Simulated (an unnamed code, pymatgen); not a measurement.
**Powder patterns of LaB3Pd with pymatgen**

Wanted: positions, intensities and indices of the lines of LaB3Pd. A made-up structure: cell and coordinates come from a PBEsol relaxation of a made-up starting structure.

Library: pymatgen 2026.9.24; kinematic powder neutron diffraction, constant wavelength, bound coherent scattering lengths of natural elements, Lorentz factor 1/(sin² θ cos θ), nuclear scattering alone.

## Run 1: neutrons of λ = 1.1545 Å (absorption by B left out)

Contents of sample.cif:

```cif
data_sample
_cell_length_a 3.53841
_cell_length_b 3.53841
_cell_length_c 10.44296
_cell_angle_alpha 90.0000
_cell_angle_beta 90.0000
_cell_angle_gamma 90.0000
_space_group_name_H-M_alt 'I-4m2'
_space_group_IT_number 119
loop_
_space_group_symop_operation_xyz
  'x,y,z'
  'y,-x,-z'
  '-x,-y,z'
  '-y,x,-z'
  '-x,y,z'
  '-y,-x,-z'
  'x,-y,z'
  'y,x,-z'
  'x+1/2,y+1/2,z+1/2'
  'y+1/2,-x+1/2,-z+1/2'
  '-x+1/2,-y+1/2,z+1/2'
  '-y+1/2,x+1/2,-z+1/2'
  '-x+1/2,y+1/2,z+1/2'
  '-y+1/2,-x+1/2,-z+1/2'
  'x+1/2,-y+1/2,z+1/2'
  'y+1/2,x+1/2,-z+1/2'
loop_
_atom_site_label
_atom_site_type_symbol
_atom_site_fract_x
_atom_site_fract_y
_atom_site_fract_z
_atom_site_occupancy
  La1 La 0.000000 0.000000 0.000000 1
  Pd1 Pd 0.500000 0.000000 0.250000 1
  B1 B 0.000000 0.500000 0.250000 1
  B2 B 0.000000 0.000000 0.35109 1
```

File run.py:

```python
from pymatgen.analysis.diffraction.neutron import NDCalculator
from pymatgen.io.cif import CifParser

s = CifParser("sample.cif", occupancy_tolerance=1.01).parse_structures(primitive=False)[0]
print(s.composition.formula, "|", len(s), "sites | density %.3f g/cm^3" % s.density)
calc = NDCalculator(wavelength=1.1545)
pat = calc.get_pattern(s, two_theta_range=(0, 55))
rows = sorted(zip(pat.y, pat.x, pat.d_hkls, pat.hkls), key=lambda r: -r[0])[:25]
print("the strongest lines\n     I   2theta       d  hkl")
for i, tt, d, hkls in rows:
    print("%6.1f %8.3f %7.4f  " % (i, tt, d) + " ".join("(" + " ".join(map(str, h["hkl"])) + ")x%d" % h["multiplicity"] for h in hkls))
```

```console
$ python run.py
```

```text
La2 B6 Pd2 | 10 sites | density 7.055 g/cm^3
the strongest lines
     I   2theta       d  hkl
 100.0   26.903  2.4815  (1 0 3)x8
  81.5   47.658  1.4288  (1 1 6)x8
  71.5   47.245  1.4406  (2 1 3)x16
  70.8   38.086  1.7692  (2 0 0)x4
  66.4   29.646  2.2564  (1 1 2)x8
  37.7   54.958  1.2510  (2 2 0)x4
  22.4   37.272  1.8064  (1 1 4)x8
  12.7   46.424  1.4646  (2 0 4)x8
  12.6   54.473  1.2613  (2 1 5)x16
  12.2   52.490  1.3054  (0 0 8)x2
  12.1   12.694  5.2215  (0 0 2)x2
  12.0   37.439  1.7986  (1 0 5)x8
   9.5   25.548  2.6107  (0 0 4)x2
   8.9   26.678  2.5020  (1 1 0)x4
   5.3   40.302  1.6756  (2 0 2)x8
   2.3   19.837  3.3513  (1 0 1)x8
   1.1   38.739  1.7405  (0 0 6)x2
   1.0   43.302  1.5646  (2 1 1)x16
   0.4   49.659  1.3747  (1 0 7)x8
```

Time and hardware: 1.2 s on 4 threads of Intel(R) Xeon(R) Platinum 8375C CPU @ 2.90GHz (Ice Lake), on a shared host, peak memory 0.19 GiB.

19 lines are printed; the strongest is 103 at 26.90° (d = 2.482 Å).

## Run 2: neutrons of λ = 1.1545 Å (absorption by B left out)

Changes to sample.cif:

```diff
@@ -35 +35,2 @@
-  La1 La 0.000000 0.000000 0.000000 1
+  La1 La 0.000000 0.000000 0.000000 0.6
+  Er1 Er 0.000000 0.000000 0.000000 0.4
```

```console
$ python run.py
```

```text
La1.2 Er0.8 B6 Pd2 | 10 sites | density 7.343 g/cm^3
the strongest lines
     I   2theta       d  hkl
 100.0   26.903  2.4815  (1 0 3)x8
  82.0   47.658  1.4288  (1 1 6)x8
  71.5   47.245  1.4406  (2 1 3)x16
  71.4   38.086  1.7692  (2 0 0)x4
  66.2   29.646  2.2564  (1 1 2)x8
  38.0   54.958  1.2510  (2 2 0)x4
  23.5   37.272  1.8064  (1 1 4)x8
  13.1   12.694  5.2215  (0 0 2)x2
  12.5   46.424  1.4646  (2 0 4)x8
  12.3   54.473  1.2613  (2 1 5)x16
  12.2   52.490  1.3054  (0 0 8)x2
  11.8   37.439  1.7986  (1 0 5)x8
   9.4   25.548  2.6107  (0 0 4)x2
   8.6   26.678  2.5020  (1 1 0)x4
   5.7   40.302  1.6756  (2 0 2)x8
   1.9   19.837  3.3513  (1 0 1)x8
   1.0   38.739  1.7405  (0 0 6)x2
   0.9   43.302  1.5646  (2 1 1)x16
   0.5   49.659  1.3747  (1 0 7)x8
```

It took 1.3 s on 4 threads of Intel(R) Xeon(R) Platinum 8375C CPU @ 2.90GHz (Ice Lake), on a shared host, peak memory 0.19 GiB.

19 lines are printed; the strongest is 103 at 26.90° (d = 2.482 Å), with Er in place of La, at the fixed cell, x = 0.4.

**Reading.** The cell of run 1 is tetragonal, I-4m2. All indices obey h+k+l=2n, so the lattice is body-centred (I). The space group sets no further condition on zones or rows. Absences alone leave I4, I-4, I4/m, I422, I4mm, I-4m2, I-42m and I4/mmm; intensities must choose among them.

[Logs are printed without paths, hosts, clocks, repeated set-up lines and the standing remarks that a program may print on its own settings, such as how far it seeks lower states.]

[A formula made up here can match a known compound.]
